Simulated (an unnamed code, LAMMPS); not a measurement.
# Liquid hydrogen fluoride at 273 K (98 atoms) in motion, part 2 of 3

How do the atoms of liquid hydrogen fluoride at 273 K (98 atoms) move, and what local order do they keep?

unnamed code; Kohn-Sham DFT, revPBE, PAW (set soft_2), plane waves.

The cell: 49 F and 49 H. The starting topology of bonds comes from the classical model. The Brillouin zone is sampled at Γ only, in a cell whose shortest periodic width is 12 Å.

So far. Step 3 (Single point at the start): The r.m.s. force component of 0.85 eV/Å sets the starting point.

**4. Dynamics started at 273 K**

Without a thermostat the total energy must stay constant, which tests forces and time step. The time step is 0.5 fs, short enough for the stretching of bonds to hydrogen.

File input.yaml:

```yaml
crystal:
  lattice:
    - [11.75571, 0.0, 0.0]
    - [0.0, 11.75571, 0.0]
    - [0.0, 0.0, 11.75571]
  atoms:
    [... the 98 atom lines of step 3 ...]
kpoints:
  mp_grid: { grid: [1, 1, 1] }
hamiltonian:
  xc: revpbe
scf:
  occupations: { method: fixed }
output:
  forces: true
md:
  timestep: 0.5
  n_steps: 340
  ensemble: nve
  temperature: 273
  initial_velocities: maxwell_boltzmann
  seed: 5231
```

Command:

```sh
$ dft run input.yaml --threads 4 --pin off --max-ram 8192MiB --backend cpu --events-out ev --progress --plain --runs-dir out
```

Numbers of over 12 decimals in the logs are rounded to 6 here.

Output:

```text
Warning: md: disabling space-group detection — thermal motion breaks the input geometry's symmetry, so no spatial operation reduces the k-mesh or symmetrises the density; time reversal is kept, so that k and −k are solved as one point where they differ and the mesh holds both, and exact exchange and, on two spinor components, a DFT+U term hold to it where the run has them: [...]
[...]
Crystal: 98 atoms, lattice volume = 1624.601 Å³
Basis set: ecut = 420 eV, 31559 PW (Γ), exchange–correlation on 160×160×160 points (8 copies of the dense FFT grid, shifted against one another)
Bands: 294, of which v1, the nominal top of the filled ones, is band 196 counted from 1 (195 counted from 0)
Symmetry: 1 space group operations
k-points: 1
[...]
SCF iter   1: F=—  HF=-40475.269847 eV  |F-HF|=—  |Δ(HF+E_count)|=         —  Δρ=5.18e-3  dr2=3.76e-1  ethr=1.77e-3  ⟨swp⟩=5.0  Hψ=900  notcnv=0  defer=93
[...]
SCF iter   9: F=-40475.087104 eV  HF=-40475.087104 eV  |F-HF|=6.86e-8  |Δ(HF+E_count)|=   2.99e-7  Δρ=1.33e-6  dr2=2.18e-8  ethr=2.50e-11  ⟨swp⟩=5.0  Hψ=837  notcnv=0
SCF 1 converged in 9 iterations: F = -40475.087104 eV  dr2 = 2.18e-8
[...]
md step     0: t =     0.00 fs  T =   273.0 K  F+E_penalty+E_count = -40475.08710381 eV  E_kin = 3.422934 eV  conserved = -40471.66416978 eV  (9 SCF iters)
[... from here on, the SCF cycles and remarks between the steps are left out ...]
md step     1: t =     0.50 fs  T =   272.2 K  F+E_penalty+E_count = -40475.07643539 eV  E_kin = 3.412526 eV  conserved = -40471.66390899 eV  (7 SCF iters)
md step     2: t =     1.00 fs  T =   277.5 K  F+E_penalty+E_count = -40475.14362019 eV  E_kin = 3.479474 eV  conserved = -40471.66414594 eV  (7 SCF iters)
md step     3: t =     1.50 fs  T =   288.6 K  F+E_penalty+E_count = -40475.28344446 eV  E_kin = 3.618083 eV  conserved = -40471.66536129 eV  (7 SCF iters)
md step     4: t =     2.00 fs  T =   303.6 K  F+E_penalty+E_count = -40475.47362078 eV  E_kin = 3.806028 eV  conserved = -40471.66759259 eV  (7 SCF iters)
md step     5: t =     2.50 fs  T =   319.5 K  F+E_penalty+E_count = -40475.67607457 eV  E_kin = 4.006456 eV  conserved = -40471.66961891 eV  (4 SCF iters)
md step     6: t =     3.00 fs  T =   333.7 K  F+E_penalty+E_count = -40475.85484697 eV  E_kin = 4.184616 eV  conserved = -40471.67023087 eV  (4 SCF iters)
md step     7: t =     3.50 fs  T =   344.9 K  F+E_penalty+E_count = -40475.99412257 eV  E_kin = 4.324745 eV  conserved = -40471.66937735 eV  (4 SCF iters)
md step     8: t =     4.00 fs  T =   353.5 K  F+E_penalty+E_count = -40476.10037510 eV  E_kin = 4.432565 eV  conserved = -40471.66781033 eV  (4 SCF iters)
md step     9: t =     4.50 fs  T =   361.0 K  F+E_penalty+E_count = -40476.19232523 eV  E_kin = 4.526034 eV  conserved = -40471.66629122 eV  (3 SCF iters)
md step    10: t =     5.00 fs  T =   368.8 K  F+E_penalty+E_count = -40476.28964682 eV  E_kin = 4.624395 eV  conserved = -40471.66525137 eV  (7 SCF iters)
md step    11: t =     5.50 fs  T =   378.1 K  F+E_penalty+E_count = -40476.40598703 eV  E_kin = 4.741159 eV  conserved = -40471.66482782 eV  (3 SCF iters)
md step    12: t =     6.00 fs  T =   389.3 K  F+E_penalty+E_count = -40476.54635121 eV  E_kin = 4.881385 eV  conserved = -40471.66496616 eV  (4 SCF iters)
md step    13: t =     6.50 fs  T =   402.1 K  F+E_penalty+E_count = -40476.70764474 eV  E_kin = 5.042164 eV  conserved = -40471.66548097 eV  (4 SCF iters)
md step    14: t =     7.00 fs  T =   415.9 K  F+E_penalty+E_count = -40476.88139588 eV  E_kin = 5.215254 eV  conserved = -40471.66614166 eV  (4 SCF iters)
md step    15: t =     7.50 fs  T =   429.9 K  F+E_penalty+E_count = -40477.05718991 eV  E_kin = 5.390402 eV  conserved = -40471.66678812 eV  (3 SCF iters)
md step    16: t =     8.00 fs  T =   443.3 K  F+E_penalty+E_count = -40477.22521942 eV  E_kin = 5.557872 eV  conserved = -40471.66734718 eV  (3 SCF iters)
md step    17: t =     8.50 fs  T =   455.4 K  F+E_penalty+E_count = -40477.37770253 eV  E_kin = 5.709966 eV  conserved = -40471.66773699 eV  (3 SCF iters)
md step    18: t =     9.00 fs  T =   466.0 K  F+E_penalty+E_count = -40477.51018227 eV  E_kin = 5.842337 eV  conserved = -40471.66784557 eV  (3 SCF iters)
md step    19: t =     9.50 fs  T =   475.0 K  F+E_penalty+E_count = -40477.62282411 eV  E_kin = 5.955113 eV  conserved = -40471.66771091 eV  (4 SCF iters)
md step    20: t =    10.00 fs  T =   482.6 K  F+E_penalty+E_count = -40477.71927031 eV  E_kin = 6.051532 eV  conserved = -40471.66773868 eV  (7 SCF iters)
md step    21: t =    10.50 fs  T =   489.1 K  F+E_penalty+E_count = -40477.80043848 eV  E_kin = 6.131921 eV  conserved = -40471.66851731 eV  (4 SCF iters)
md step    22: t =    11.00 fs  T =   493.4 K  F+E_penalty+E_count = -40477.85628494 eV  E_kin = 6.186118 eV  conserved = -40471.67016673 eV  (4 SCF iters)
md step    23: t =    11.50 fs  T =   493.9 K  F+E_penalty+E_count = -40477.86484057 eV  E_kin = 6.192964 eV  conserved = -40471.67187635 eV  (3 SCF iters)
[...]
md step   333: t =   166.50 fs  T =   466.2 K  F+E_penalty+E_count = -40477.50811394 eV  E_kin = 5.844749 eV  conserved = -40471.66336467 eV  (4 SCF iters)
md step   334: t =   167.00 fs  T =   462.9 K  F+E_penalty+E_count = -40477.46712417 eV  E_kin = 5.803494 eV  conserved = -40471.66362970 eV  (4 SCF iters)
md step   335: t =   167.50 fs  T =   468.9 K  F+E_penalty+E_count = -40477.54736107 eV  E_kin = 5.879380 eV  conserved = -40471.66798155 eV  (4 SCF iters)
md step   336: t =   168.00 fs  T =   479.3 K  F+E_penalty+E_count = -40477.68335488 eV  E_kin = 6.009896 eV  conserved = -40471.67345849 eV  (4 SCF iters)
md step   337: t =   168.50 fs  T =   487.7 K  F+E_penalty+E_count = -40477.79197396 eV  E_kin = 6.115301 eV  conserved = -40471.67667322 eV  (4 SCF iters)
md step   338: t =   169.00 fs  T =   490.3 K  F+E_penalty+E_count = -40477.82331991 eV  E_kin = 6.147094 eV  conserved = -40471.67622604 eV  (4 SCF iters)
md step   339: t =   169.50 fs  T =   487.2 K  F+E_penalty+E_count = -40477.78212927 eV  E_kin = 6.108452 eV  conserved = -40471.67367762 eV  (4 SCF iters)
md step   340: t =   170.00 fs  T =   481.2 K  F+E_penalty+E_count = -40477.70577045 eV  E_kin = 6.033880 eV  conserved = -40471.67189064 eV  (7 SCF iters)
SCF converged after 7 iterations
Free energy (F): -40477.705770 eV
[...]
Internal energy: -40477.705770 eV  (E = F + TS)
E sigma→0 (E₀):  -40477.705770 eV
Fermi energy:    -5.263607 eV
[...]
--- Forces (eV/Å), atoms counted from 1 ---
  atom   1  F      0.14678002    -0.38552291     0.16281962
  atom   2  H     -0.02852389     0.08945335    -0.45220738
  atom   3  F      0.16922926     0.19257184     0.03062701
  atom   4  H     -0.07642695    -0.23217928    -0.09725580
  atom   5  F      0.43732797     0.00268559     0.42216907
  atom   6  H     -0.36069798     0.08489963    -0.29811630
  atom   7  F     -0.32930972     0.22225952    -0.81375389
  atom   8  H      0.15534776    -0.20293482     0.88042169
  atom   9  F      0.22643075     0.29956469    -0.37385460
  atom  10  H     -0.09737996    -0.17815530     0.33002770
  atom  11  F     -0.09889499     0.03432484     0.70976027
  atom  12  H      0.38314193     0.06356157    -0.26253717
  atom  13  F      0.50666135    -0.25211422     0.20558028
  atom  14  H     -0.34482844     0.33723010    -0.20333371
[...]
atom  97  F      0.65148652     0.68700632     0.31983963
  atom  98  H     -0.50635955    -0.66343074    -0.41020511
  max |Σ_I F_I| component: 3.63e-5 eV/Å
--- MD trajectory: 340 steps, t = 0.0 → 170.0 fs ---
  final state: T = 481.2 K   F+E_penalty+E_count = -40477.70577045 eV   E_kin = 6.033880 eV
  conserved energy: peak-to-peak 1.751e-2 eV (1.787e-4 eV/atom) over 170.0 fs
```

Run time: 33 min. Hardware: 4 threads of Arm Neoverse V2, shared host; peak memory 1.5 GiB.

The program notes that it switched symmetry off.

Rows from the run:

```
time (fs)  T (K)  potential (meV/atom)  conserved (meV/atom)
      0.0    273                   0.0                  0.00
     11.5    494                 -28.3                 -0.08
     22.5    451                 -22.8                 -0.04
     34.0    490                 -27.8                 -0.03
     45.5    540                 -34.2                 -0.05
     56.5    572                 -38.2                 -0.03
     68.0    605                 -42.5                 -0.05
     79.5    519                 -31.5                 -0.09
     90.5    570                 -38.1                 -0.04
    102.0    517                 -31.2                 -0.06
    113.5    506                 -29.9                 -0.06
    124.5    505                 -29.7                 -0.06
    136.0    484                 -27.1                 -0.09
    147.5    502                 -29.4                 -0.07
    158.5    485                 -27.1                 -0.06
    170.0    481                 -26.7                 -0.08
```

Mean square displacement from the first frame to the last: F 1.2 Å², H 1.1 Å².

The mean square displacement by time lag:

```
time lag (fs)   F (Å²)  H (Å²)
          0.5   2.0e-5  2.7e-4
          4.0  0.00125  0.0151
          7.5  0.00429  0.0427
         11.0  0.00916  0.0818
         14.5   0.0158   0.127
         18.0   0.0241   0.167
         21.5   0.0341   0.202
         25.0   0.0456   0.227
         28.5   0.0586   0.242
         32.0   0.0731   0.250
         35.5   0.0891   0.252
         39.0    0.106   0.252
         42.5    0.125   0.254
         46.0    0.146   0.258
         49.5    0.167   0.269
         53.0    0.190   0.284
         56.5    0.214   0.304
         60.0    0.239   0.328
         63.5    0.266   0.354
         67.0    0.293   0.381
         70.5    0.321   0.410
         74.0    0.350   0.438
         77.5    0.380   0.466
         81.0    0.410   0.495
         85.0    0.445   0.527
```

The drift taken off is the plain mean over atoms, not the centre of mass, so with hydrogen in the cell the heavy atoms' values at short lags are too large.

Over the second half of 170 fs the temperature averages 509 K, falling from about 550 to 486 K (means over the first and last quarter of that half). The conserved energy stays within 0.18 meV/atom, peak to peak. From first frame to last F has the largest mean square displacement, 1.2 Å² at the end; the farthest move is 2.94 Å. The mean temperature of 509 K lies well off the 273 K of the input: without a thermostat, the energy that the start releases heats the cell. The run spans 0.17 ps, too short for its means to be equilibrium values.

**5. Structure statistics late in the run**

The g(r) is a mean over the second half.

Density 1.00 g/cm³, 16.58 Å³ an atom.

Mean of 14 frames. Pair distribution functions g(r), in bins of 0.1 Å:

```
r (Å)  total   F-F    F-H   H-H
 0.75   0.00  0.00   0.00  0.00
 0.85   0.48  0.00   0.95  0.00
 0.95  13.50  0.00  27.00  0.00
 1.05   0.64  0.00   1.28  0.00
 1.15   0.00  0.00   0.00  0.00
 1.25   0.00  0.00   0.00  0.00
 1.35   0.01  0.00   0.02  0.00
 1.45   0.13  0.00   0.27  0.00
 1.55   0.25  0.00   0.49  0.00
 1.65   0.42  0.00   0.84  0.00
 1.75   0.61  0.00   1.21  0.02
 1.85   0.85  0.00   1.69  0.02
 1.95   0.78  0.00   1.41  0.30
 2.05   0.42  0.00   0.62  0.44
 2.15   0.46  0.00   0.48  0.88
 2.25   0.53  0.06   0.43  1.20
 2.35   0.56  0.16   0.31  1.48
 2.45   0.71  0.40   0.40  1.64
 2.55   0.73  0.96   0.31  1.33
 2.65   0.93  1.62   0.43  1.24
 2.75   1.10  2.42   0.56  0.85
 2.85   1.04  2.01   0.70  0.76
 2.95   0.99  1.53   0.86  0.72
 3.05   1.00  1.46   0.95  0.64
 3.15   1.01  1.22   1.02  0.78
 3.25   1.22  1.38   1.34  0.80
 3.35   1.18  1.23   1.31  0.88
 3.45   1.11  1.13   1.21  0.91
 3.55   1.04  0.92   1.14  0.96
 3.65   1.10  0.69   1.27  1.16
 3.75   1.00  0.76   1.11  1.02
 3.85   1.11  0.98   1.12  1.23
 3.95   1.04  0.82   1.19  0.95
 4.05   1.09  0.82   1.20  1.13
 4.15   1.00  0.85   1.01  1.14
 4.25   1.03  0.87   1.08  1.09
 4.35   0.93  0.75   0.93  1.10
 4.45   0.93  0.90   0.88  1.08
 4.55   1.01  1.02   0.88  1.25
 4.65   0.98  1.04   0.90  1.10
 4.75   0.92  1.08   0.82  0.95
 4.85   1.01  1.10   0.94  1.04
 4.95   0.94  1.12   0.90  0.85
 5.05   0.93  0.88   0.97  0.93
```

[end of part 2 of 3]

[Logs are printed without paths, hosts, clocks, repeated set-up lines and the standing remarks that a program may print on its own settings, such as how far it seeks lower states.]

[Hosts, paths, dates, database ids (printed as entryN), source tags and the programs' standing remarks are cut or masked in the printed files.]
